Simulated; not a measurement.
**Simulated STM of Cu(110)-(3x1)-Tl surface alloy**

Aim: Tersoff-Hamann images and vacuum spectra of Cu(110)-(3x1)-Tl surface alloy.

Method: plane-wave DFT, PBE, built-in PAW, in the first sound run; inputs show where later runs differ.

## (1) The structure

The cell holds 15 atoms: 14 Cu and 1 Tl. Cell: a = 3.610 Å, b = 7.658 Å, c = 22.613 Å, α = 90.0°, β = 90.0°, γ = 90.0°. Vacuum lies along c.

## (2) Relaxing the slab

The structure is relaxed first, because levels and dipoles at a surface follow the positions of the outer atoms.

File input.yaml:

```yaml
crystal:
  lattice:
    - [3.61, 0.0, 0.0]
    - [0.0, 7.6579664403, 0.0]
    - [0.0, 0.0, 22.6133109602]
  atoms:
    - { symbol: Cu, position: [0.0, 0.0, 0.3758848059] }
    - { symbol: Cu, position: [0.0, 0.33333333, 0.3758848059] }
    - { symbol: Cu, position: [0.0, 0.66666667, 0.3758848059] }
    - { symbol: Cu, position: [0.5, 0.16666667, 0.4323262417] }
    - { symbol: Cu, position: [0.5, 0.5, 0.4323262417] }
    - { symbol: Cu, position: [0.5, 0.83333333, 0.4323262417] }
    - { symbol: Cu, position: [0.0, 0.0, 0.4887676776] }
    - { symbol: Cu, position: [0.0, 0.33333333, 0.4887676776] }
    - { symbol: Cu, position: [0.0, 0.66666667, 0.4887676776] }
    - { symbol: Cu, position: [0.5, 0.16666667, 0.5452091134] }
    - { symbol: Cu, position: [0.5, 0.5, 0.5452091134] }
    - { symbol: Cu, position: [0.5, 0.83333333, 0.5452091134] }
    - { symbol: Cu, position: [0.0, 0.0, 0.6016505493] }
    - { symbol: Cu, position: [0.0, 0.33333333, 0.6016505493] }
    - { symbol: Tl, position: [0.0, 0.66666667, 0.6241151941] }
kpoints:
  mp_grid: { grid: [8, 4, 1] }
hamiltonian:
  xc: pbe
scf:
  occupations: { method: fermi_dirac, width: 0.1 }
  convergence: { dr2_threshold: 1.0e-08 }
efield:
  axis: 3
  dipole_correction: true
  ramp_position: 0.97
  ramp_width: 0.06
relax:
  f_tol: 0.015
  max_steps: 90
  constraints: [{ sites: [0, 1, 2, 3, 4, 5] }]
output:
  write_potential: true
  write_density: true
  volumetric_format: npy
```

Launch:

```
$ dft run input.yaml --threads 4 --pin off --max-ram 6144MiB --backend cpu --events-out ev --progress --plain --runs-dir out
```

Numbers of over 12 decimals in the logs are rounded to 6 here.

Log:

```text
Engine: dft, aarch64-unknown-linux-gnu
Pseudopotentials: kind: paw
Pseudopotential: Cu, paw, valence charge 19, recommended cutoff 420 eV (normal), Cu.paw
Pseudopotential: Tl, paw, valence charge 13, recommended cutoff 420 eV (normal), Tl.paw
Functional definition: PBE
  parameter kappa = 0.804
  parameter beta = 0.066725
  exchange = pbe_x(kappa = kappa, mu = beta*pi^2/3)
  correlation = pbe_c(beta = beta)
Crystal: 15 atoms, lattice volume = 625.151 Å³
Basis set: ecut = 420 eV, 12171 PW (Γ), exchange–correlation on 50×108×320 points (8 copies of the dense FFT grid, shifted against one another)
Bands: 168, of which v1, the nominal top of the filled ones, is band 140 counted from 1 (139 counted from 0)
Symmetry: 4 space group operations
Space group: Pmm2 (ITA 25), of the structure as read, at distance tolerance 8.6e-5 Å
k-points: 15 of 32
Non-local potential: Cu, projectors of the file, l = 0: 3, l = 1: 2, l = 2: 3, l = 3: 1
Non-local potential: Tl, projectors of the file, l = 0: 2, l = 1: 2, l = 2: 2, l = 3: 1
PAW form: soft (Blöchl's): semilocal exchange-correlation on the pseudo side does not see the compensation charge
PAW one-centre angular grid: Cu, 590 points (default); XC on 64 Gauss nodes
PAW one-centre angular grid: Tl, 590 points (default); XC on 64 Gauss nodes
Initial density: superposition of atomic densities (neutral atoms: chi_scale 0, normalization atom), corrected by the library's trained network
Initial wavefunctions: pseudopotential atomic-orbital guess
Functional: x = pbe(κ = 0.804, μ = 0.219515), c = pbe(β = 0.066725)
SCF iter   1: F=—  HF=-104191.537424 eV  |F-HF|=—  |Δ(HF+E_count)|=         —  Δρ=2.29e-3  dr2=2.20e-1  ethr=1.77e-3  p=0.023 e·Å  D=6.80e-3 V/Å  ΔV_dip=-0.15 eV  dr2_dipole=2.47e-2  V_vac-E_F(+/−)=4.06/4.22 eV  ⟨swp⟩=7.7  Hψ=10779  notcnv=0  defer=133
efield: sawtooth ramp at fractional position 0.9700 (set: `efield.ramp_position`, or a place that a band, a saddle search or an elastic batch's reference lends), width 0.0600; the density the first Hamiltonian is built on has a dipole p = 0.023 e·Å; the dipole correction subtracts the counter field D = 6.80e-3 V/Å, which shifts the + side's vacuum level by -0.15 eV against the − side's; the planar-averaged density in the ramp window peaks in size at 5.1e-6 e/Å³
preconditioner: auto → LDOS  [metal: Δε(μ)=0.022 eV  Ē_g=8.063 eV  σ=0.100 eV  W_gap=0.06  n_scr=142 (ndim 8)  ℏωp=19.2 eV  f_vac=0.641  D(μ)=7.09/eV (n_scr^D=28)  β→1.0]
SCF iter   2: F=—  HF=-104191.552603 eV  |F-HF|=—  |Δ(HF+E_count)|=   1.52e-2  Δρ=3.04e-3  dr2=3.86e-2  ethr=7.89e-5  p=0.026 e·Å  D=7.50e-3 V/Å  ΔV_dip=-0.17 eV  dr2_dipole=6.01e-5  V_vac-E_F(+/−)=4.16/4.33 eV  ⟨swp⟩=2.3  Hψ=4335  notcnv=0  defer=216
SCF iter   3: F=—  HF=-104191.547500 eV  |F-HF|=—  |Δ(HF+E_count)|=   5.10e-3  Δρ=1.41e-3  dr2=6.53e-3  ethr=1.38e-5  p=0.026 e·Å  D=7.50e-3 V/Å  ΔV_dip=-0.17 eV  dr2_dipole=8.51e-5  V_vac-E_F(+/−)=4.17/4.34 eV  ⟨swp⟩=2.1  Hψ=3573  notcnv=0  defer=216
SCF iter   4: F=—  HF=-104191.546686 eV  |F-HF|=—  |Δ(HF+E_count)|=   8.14e-4  Δρ=3.43e-4  dr2=1.30e-3  ethr=2.34e-6  p=0.026 e·Å  D=7.47e-3 V/Å  ΔV_dip=-0.17 eV  dr2_dipole=1.48e-5  V_vac-E_F(+/−)=4.16/4.33 eV  ⟨swp⟩=3.7  Hψ=5521  notcnv=0  defer=216
SCF iter   5: F=—  HF=-104191.546889 eV  |F-HF|=—  |Δ(HF+E_count)|=   2.03e-4  Δρ=2.57e-4  dr2=4.55e-4  ethr=4.64e-7  p=0.026 e·Å  D=7.54e-3 V/Å  ΔV_dip=-0.17 eV  dr2_dipole=8.87e-7  V_vac-E_F(+/−)=4.17/4.34 eV  ⟨swp⟩=2.0  Hψ=3203  notcnv=0  defer=216
SCF iter   6: F=—  HF=-104191.546910 eV  |F-HF|=—  |Δ(HF+E_count)|=   2.19e-5  Δρ=7.45e-5  dr2=6.65e-5  ethr=1.63e-7  p=0.026 e·Å  D=7.51e-3 V/Å  ΔV_dip=-0.17 eV  dr2_dipole=6.01e-6  V_vac-E_F(+/−)=4.18/4.35 eV  ⟨swp⟩=2.0  Hψ=3227  notcnv=0  defer=216
SCF iter   7: F=—  HF=-104191.546983 eV  |F-HF|=—  |Δ(HF+E_count)|=   7.31e-5  Δρ=4.11e-5  dr2=1.52e-5  ethr=2.38e-8  p=0.026 e·Å  D=7.51e-3 V/Å  ΔV_dip=-0.17 eV  dr2_dipole=1.43e-6  V_vac-E_F(+/−)=4.18/4.35 eV  ⟨swp⟩=2.0  Hψ=3343  notcnv=0  defer=216
SCF iter   8: F=—  HF=-104191.546822 eV  |F-HF|=—  |Δ(HF+E_count)|=   1.62e-4  Δρ=2.38e-5  dr2=4.79e-6  ethr=5.46e-9  p=0.026 e·Å  D=7.48e-3 V/Å  ΔV_dip=-0.17 eV  dr2_dipole=7.63e-7  V_vac-E_F(+/−)=4.18/4.35 eV  ⟨swp⟩=2.0  Hψ=3570  notcnv=0  defer=211
SCF iter   9: F=—  HF=-104191.546822 eV  |F-HF|=—  |Δ(HF+E_count)|=   1.27e-7  Δρ=4.48e-6  dr2=2.64e-7  ethr=1.72e-9  p=0.026 e·Å  D=7.47e-3 V/Å  ΔV_dip=-0.17 eV  dr2_dipole=4.30e-8  V_vac-E_F(+/−)=4.18/4.35 eV  ⟨swp⟩=2.0  Hψ=3334  notcnv=0  defer=211
SCF iter  10: F=—  HF=-104191.546822 eV  |F-HF|=—  |Δ(HF+E_count)|=   8.76e-7  Δρ=4.96e-6  dr2=1.14e-7  ethr=9.48e-11  p=0.026 e·Å  D=7.45e-3 V/Å  ΔV_dip=-0.17 eV  dr2_dipole=3.93e-9  V_vac-E_F(+/−)=4.18/4.35 eV  ⟨swp⟩=2.3  Hψ=3638  notcnv=0  defer=211
SCF iter  11: F=-104191.546823 eV  HF=-104191.546823 eV  |F-HF|=2.06e-7  |Δ(HF+E_count)|=   2.08e-7  Δρ=1.34e-6  dr2=9.50e-9  ethr=3.58e-12  p=0.026 e·Å  D=7.45e-3 V/Å  ΔV_dip=-0.17 eV  dr2_dipole=3.59e-10  V_vac-E_F(+/−)=4.18/4.35 eV  ⟨swp⟩=8.0  Hψ=17459  notcnv=0
SCF 1 converged in 11 iterations: F = -104191.546823 eV  dr2 = 9.50e-9
  greatest PAW one-centre occupation: 1.000 electrons in one spin orbital (limit 2), on the Cu atom at site 2 (counted from 0), in its partial waves of l = 0
relax step   1: F+E_penalty+E_count = -104191.54682290 eV  Δ(F+E_penalty+E_count) = +0.000e0 eV  max|allowed force component| = 5.940e-1 eV/Å  Δτ_max = 0.0000 Å  (11 SCF iters, accepted)
Initial density: handed on by an earlier stage of this run
Initial wavefunctions: those handed on with the density
iter 1 solved again at ethr=9.57e-6 eV; its pass at ethr=3.10e-3 eV (dr2=2.67e-2 eV) is discarded
SCF iter   1: F=—  HF=-104191.648580 eV  |F-HF|=—  |Δ(HF+E_count)|=         —  Δρ=1.84e-3  dr2=1.41e-2  ethr=9.57e-6  p=0.026 e·Å  D=7.45e-3 V/Å  ΔV_dip=-0.17 eV  dr2_dipole=2.56e-4  V_vac-E_F(+/−)=4.18/4.35 eV  ⟨swp⟩=2.5  Hψ=10062  notcnv=0  defer=206
efield: sawtooth ramp at fractional position 0.9700 (set: `efield.ramp_position`, or a place that a band, a saddle search or an elastic batch's reference lends), width 0.0600; the density the first Hamiltonian is built on has a dipole p = 0.026 e·Å; the dipole correction subtracts the counter field D = 7.45e-3 V/Å, which shifts the + side's vacuum level by -0.17 eV against the − side's; the planar-averaged density in the ramp window peaks in size at 6.3e-6 e/Å³
preconditioner: auto → LDOS  [metal: Δε(μ)=0.045 eV  Ē_g=8.074 eV  σ=0.100 eV  W_gap=0.11  n_scr=142 (ndim 8)  ℏωp=19.2 eV  f_vac=0.637  D(μ)=7.10/eV (n_scr^D=28)  β→1.0]
[...]
relax step   3: F+E_penalty+E_count = -104191.67976960 eV  Δ(F+E_penalty+E_count) = -3.380e-2 eV  max|allowed force component| = 7.065e-2 eV/Å  Δτ_max = 0.1629 Å  (11 SCF iters, accepted)
[...]
relax step   4: F+E_penalty+E_count = -104191.68157868 eV  Δ(F+E_penalty+E_count) = -1.809e-3 eV  max|allowed force component| = 3.427e-2 eV/Å  Δτ_max = 0.0238 Å  (10 SCF iters, accepted)
SCF iter   1: F=—  HF=-104191.682164 eV  |F-HF|=—  |Δ(HF+E_count)|=         —  Δρ=3.14e-4  dr2=3.12e-4  ethr=1.04e-6  p=0.038 e·Å  D=1.11e-2 V/Å  ΔV_dip=-0.25 eV  dr2_dipole=1.57e-5  V_vac-E_F(+/−)=4.17/4.42 eV  ⟨swp⟩=3.3  Hψ=5884  notcnv=0  defer=220
efield: sawtooth ramp at fractional position 0.9700 (set: `efield.ramp_position`, or a place that a band, a saddle search or an elastic batch's reference lends), width 0.0600; the density the first Hamiltonian is built on has a dipole p = 0.038 e·Å; the dipole correction subtracts the counter field D = 1.11e-2 V/Å, which shifts the + side's vacuum level by -0.25 eV against the − side's; the planar-averaged density in the ramp window peaks in size at 9.0e-6 e/Å³
preconditioner: auto → LDOS  [metal: Δε(μ)=0.025 eV  Ē_g=8.062 eV  σ=0.100 eV  W_gap=0.06  n_scr=142 (ndim 8)  ℏωp=19.2 eV  f_vac=0.634  D(μ)=6.96/eV (n_scr^D=28)  β→1.0]
SCF iter   2: F=—  HF=-104191.682050 eV  |F-HF|=—  |Δ(HF+E_count)|=   1.14e-4  Δρ=1.20e-4  dr2=1.06e-4  ethr=1.12e-7  p=0.039 e·Å  D=1.12e-2 V/Å  ΔV_dip=-0.25 eV  dr2_dipole=9.93e-6  V_vac-E_F(+/−)=4.17/4.42 eV  ⟨swp⟩=2.0  Hψ=5029  notcnv=0  defer=222
SCF iter   3: F=—  HF=-104191.682030 eV  |F-HF|=—  |Δ(HF+E_count)|=   1.95e-5  Δρ=1.27e-4  dr2=5.93e-5  ethr=3.80e-8  p=0.039 e·Å  D=1.12e-2 V/Å  ΔV_dip=-0.25 eV  dr2_dipole=2.04e-7  V_vac-E_F(+/−)=4.17/4.42 eV  ⟨swp⟩=2.0  Hψ=4409  notcnv=0  defer=222
SCF iter   4: F=—  HF=-104191.682009 eV  |F-HF|=—  |Δ(HF+E_count)|=   2.12e-5  Δρ=3.76e-5  dr2=5.50e-6  ethr=2.13e-8  p=0.039 e·Å  D=1.12e-2 V/Å  ΔV_dip=-0.25 eV  dr2_dipole=5.66e-8  V_vac-E_F(+/−)=4.17/4.42 eV  ⟨swp⟩=2.1  Hψ=4189  notcnv=0  defer=222
SCF iter   5: F=—  HF=-104191.681871 eV  |F-HF|=—  |Δ(HF+E_count)|=   1.38e-4  Δρ=1.50e-5  dr2=9.47e-7  ethr=1.97e-9  p=0.039 e·Å  D=1.12e-2 V/Å  ΔV_dip=-0.25 eV  dr2_dipole=3.04e-8  V_vac-E_F(+/−)=4.17/4.42 eV  ⟨swp⟩=3.0  Hψ=3663  notcnv=0  defer=222
SCF iter   6: F=—  HF=-104191.681871 eV  |F-HF|=—  |Δ(HF+E_count)|=   3.07e-7  Δρ=3.87e-6  dr2=1.46e-7  ethr=3.39e-10  p=0.039 e·Å  D=1.12e-2 V/Å  ΔV_dip=-0.25 eV  dr2_dipole=2.45e-8  V_vac-E_F(+/−)=4.17/4.42 eV  ⟨swp⟩=2.0  Hψ=3420  notcnv=0  defer=222
SCF iter   7: F=—  HF=-104191.681871 eV  |F-HF|=—  |Δ(HF+E_count)|=   2.97e-7  Δρ=2.67e-6  dr2=4.47e-8  ethr=5.24e-11  p=0.039 e·Å  D=1.12e-2 V/Å  ΔV_dip=-0.25 eV  dr2_dipole=5.32e-9  V_vac-E_F(+/−)=4.17/4.42 eV  ⟨swp⟩=2.0  Hψ=3470  notcnv=0  defer=222
SCF iter   8: F=-104191.681872 eV  HF=-104191.681872 eV  |F-HF|=1.62e-8  |Δ(HF+E_count)|=   8.59e-8  Δρ=9.39e-7  dr2=6.08e-9  ethr=3.58e-12  p=0.039 e·Å  D=1.12e-2 V/Å  ΔV_dip=-0.25 eV  dr2_dipole=5.76e-10  V_vac-E_F(+/−)=4.17/4.42 eV  ⟨swp⟩=7.3  Hψ=16822  notcnv=0
SCF 5 converged in 8 iterations: F = -104191.681872 eV  dr2 = 6.08e-9
relax step   5: F+E_penalty+E_count = -104191.68187155 eV  Δ(F+E_penalty+E_count) = -2.929e-4 eV  max|allowed force component| = 1.410e-3 eV/Å  Δτ_max = 0.0065 Å  (8 SCF iters, accepted)
NSCF: frozen V_eff on 15 k-points
the band table was solved once a step of the walk had ended and its energy, with any forces and stress, was formed, with the checks that follow a solve (12295 applications of the Hamiltonian). They found nothing against the state; the energy, forces and stress were not computed again (output.eigenvalues in the input reference)
WARN: The input density's exchange-correlation potential varies sharply where the density is thin. Do not read a vacuum level from v_tot or v_xc, or from such a field of the output density. On a cell that repeats whose density bears no net charge and no dipole along the vacuum's axis use v_es (v_loc + v_h of the components); under efield.dipole_correction with no amplitude use v_es + v_field, which holds any external [...]
SCF converged after 8 iterations
Free energy (F): -104191.681872 eV
Harris-Foulkes:  -104191.681872 eV  (|F-HF|=1.62e-8)
Internal energy: -104191.462382 eV  (E = F + TS)
E sigma→0 (E₀):  -104191.572127 eV
Entropy (-TS):   -0.219489 eV (-14.633 meV/atom)
Fermi energy:    1.961159 eV
Dipole field:    D = 0.011236 V/Å  (p = 0.038817 e·Å, saw-weighted, corrected)
Work function:   Φ+ = 4.1652 eV   Φ− = 4.4192 eV
Levels:          The Fermi level and band energies are counted from a zero that moves with the ramp; work functions are not
--- Per-component energies (eV) ---
  E_band       = -9004.691528
  E_kinetic    = 4526.993609
  E_local      = -550593.616759  (includes V_loc(G=0)·N_el)
  E_nonlocal   = 5803.388291
  E_hartree    = 269825.166628
  E_xc         = -1471.788358
  E_vxc        = -1742.544698  (∫ρ·V_xc dr)
  E_paw        = -33472.192088  (= ΣΔE_a)
  E_vpaw       = -6650.063242  (= ΣTr[D̂ρ^β])
  E_aug_tail   = 0.003856  (compensation charges beyond the density's cutoff)
  E_efield     = 0.000218  (sawtooth field / dipole correction)
  E_vefield    = 0.828904  (∫n·V_field dr)
  E_ewald      = 201190.582222
  E_smearing   = -0.219489  (= −TS)
  E_closure    = 0.000000  (closes the sum)
  Σ components = -104191.681872   (vs F -104191.681872, Δ=0.00e0)
--- Forces (eV/Å), atoms counted from 1 ---
  atom   1  Cu     0.00000000     0.00913812     0.30465711
  atom   2  Cu     0.00000000    -0.00913812     0.30465711
  atom   3  Cu     0.00000000     0.00000000     0.39617013
  atom   4  Cu     0.00000000     0.00000000    -0.36770115
  atom   5  Cu     0.00000000     0.04613363    -0.31855174
  atom   6  Cu     0.00000000    -0.04613363    -0.31855174
  atom   7  Cu     0.00000000    -0.00134307     0.00029635
  atom   8  Cu     0.00000000     0.00134307     0.00029635
  atom   9  Cu     0.00000000     0.00000000     0.00011799
  atom  10  Cu     0.00000000     0.00000000     0.00140988
  atom  11  Cu     0.00000000     0.00040177    -0.00061271
  atom  12  Cu     0.00000000    -0.00040177    -0.00061271
  atom  13  Cu     0.00000000     0.00053387    -0.00046587
  atom  14  Cu     0.00000000    -0.00053387    -0.00046587
  atom  15  Tl     0.00000000     0.00000000    -0.00073012
  max |Σ_I F_I| component: 8.70e-5 eV/Å
--- Band table (eV; the first three rows and the last of 15) ---
  k-point 0: bands = [... 136 lower, 0.5369, 0.5960, 1.2689, 1.6443, 2.0840, 3.4371, 4.0646, 4.5843, ... 24 higher]
  k-point 1: bands = [... 136 lower, 0.8169, 1.0123, 1.1006, 1.7632, 2.6922, 3.1199, 3.5555, 4.0442, ... 24 higher]
  k-point 2: bands = [... 136 lower, 0.8465, 1.6397, 1.8868, 1.9792, 2.4044, 2.5893, 3.0212, 3.6089, ... 24 higher]
  k-point 14: bands = [... 136 lower, 1.2419, 1.4374, 1.5641, 1.8300, 2.0863, 2.3580, 2.6079, 3.0255, ... 24 higher]
--- Relaxed structure (5 steps of the walk, 5 accepted, 0 SCFs on fresh bases) ---
  F+E_penalty+E_count = -104191.68187155 eV   max|allowed force component| = 1.410e-3 eV/Å
  atoms:
    - { symbol: Cu, position: [0.0, 1.6666666713405223e-9, 0.3758848059] }
    - { symbol: Cu, position: [0.0, 0.333333, 0.3758848059] }
    - { symbol: Cu, position: [0.0, 0.666667, 0.3758848059] }
    - { symbol: Cu, position: [0.5, 0.166667, 0.4323262417] }
    - { symbol: Cu, position: [0.5, 0.500000, 0.4323262417] }
    - { symbol: Cu, position: [0.5, 0.833333, 0.4323262417] }
    - { symbol: Cu, position: [0.0, -0.000282681, 0.488613] }
    - { symbol: Cu, position: [0.0, 0.333616, 0.488613] }
    - { symbol: Cu, position: [0.0, 0.666667, 0.490684] }
    - { symbol: Cu, position: [0.5, 0.166667, 0.547353] }
    - { symbol: Cu, position: [0.5, 0.498820, 0.546871] }
    - { symbol: Cu, position: [0.5, 0.834513, 0.546871] }
    - { symbol: Cu, position: [0, 0.00313205, 0.599475] }
    - { symbol: Cu, position: [0, 0.330201, 0.599475] }
    - { symbol: Tl, position: [0.0, 0.666667, 0.640007] }
```

Run time: 7.7 min. Hardware: 4 threads of Arm Neoverse N1, shared host; peak memory 2.7 GiB.

Step by step:

```
step  energy less that of the first step (eV)  largest force component (eV/Å)
   1                                   0.0000                          0.5940
   2                                  -0.0991                          0.2671
   3                                  -0.1329                          0.0707
   4                                  -0.1348                          0.0343
   5                                  -0.1350                          0.0014
```

Forces are held to the 4 operations that the run works with; a distortion that breaks them can't arise in this run.

The atoms that moved most (Å):

```
atom     dx      dy      dz  length
Tl15  0.000   0.000   0.359   0.359
Cu13  0.000   0.024  -0.049   0.055
Cu14  0.000  -0.024  -0.049   0.055
Cu10  0.000   0.000   0.048   0.048
 Cu9  0.000   0.000   0.043   0.043
Cu12  0.000   0.009   0.038   0.039
Cu11  0.000  -0.009   0.038   0.039
```

Final coordinates:

```cif
data_structure
_symmetry_space_group_name_H-M 'P 1'
_symmetry_Int_Tables_number 1
_cell_length_a 3.6100
_cell_length_b 7.6580
_cell_length_c 22.6133
_cell_angle_alpha 90.000
_cell_angle_beta 90.000
_cell_angle_gamma 90.000
_cell_volume 625.15
loop_
_atom_site_label
_atom_site_type_symbol
_atom_site_fract_x
_atom_site_fract_y
_atom_site_fract_z
_atom_site_occupancy
Cu1 Cu 0.00000 0.00000 0.37588 1
Cu2 Cu 0.00000 0.33333 0.37588 1
Cu3 Cu 0.00000 0.66667 0.37588 1
Cu4 Cu 0.50000 0.16667 0.43233 1
Cu5 Cu 0.50000 0.50000 0.43233 1
Cu6 Cu 0.50000 0.83333 0.43233 1
Cu7 Cu 0.00000 0.99972 0.48861 1
Cu8 Cu 0.00000 0.33362 0.48861 1
Cu9 Cu 0.00000 0.66667 0.49068 1
Cu10 Cu 0.50000 0.16667 0.54735 1
Cu11 Cu 0.50000 0.49882 0.54687 1
Cu12 Cu 0.50000 0.83451 0.54687 1
Cu13 Cu 0.00000 0.00313 0.59948 1
Cu14 Cu 0.00000 0.33020 0.59948 1
Tl15 Tl 0.00000 0.66667 0.64001 1
```

Numbers from this step:

- energy at zero smearing: -104191.5721 eV
- work function, upper face: 4.165 eV
- work function, lower face: 4.419 eV
- dipole along the normal: 0.03882 e·Å
- step between the vacuum levels: -0.2541 eV

The relaxation took 5 steps and lowered the energy by 0.14 eV; the largest force on the free atoms ends at 0.0014 eV/Å.

The work function of the upper face is 4.17 eV.

(Continued in part 2 of 3.)

[Logs are printed without paths, hosts, clocks, repeated set-up lines and the standing remarks that a program may print on its own settings, such as how far it seeks lower states.]

[Hosts, paths, dates, database ids (printed as entryN), source tags and the programs' standing remarks are cut or masked in the printed files.]
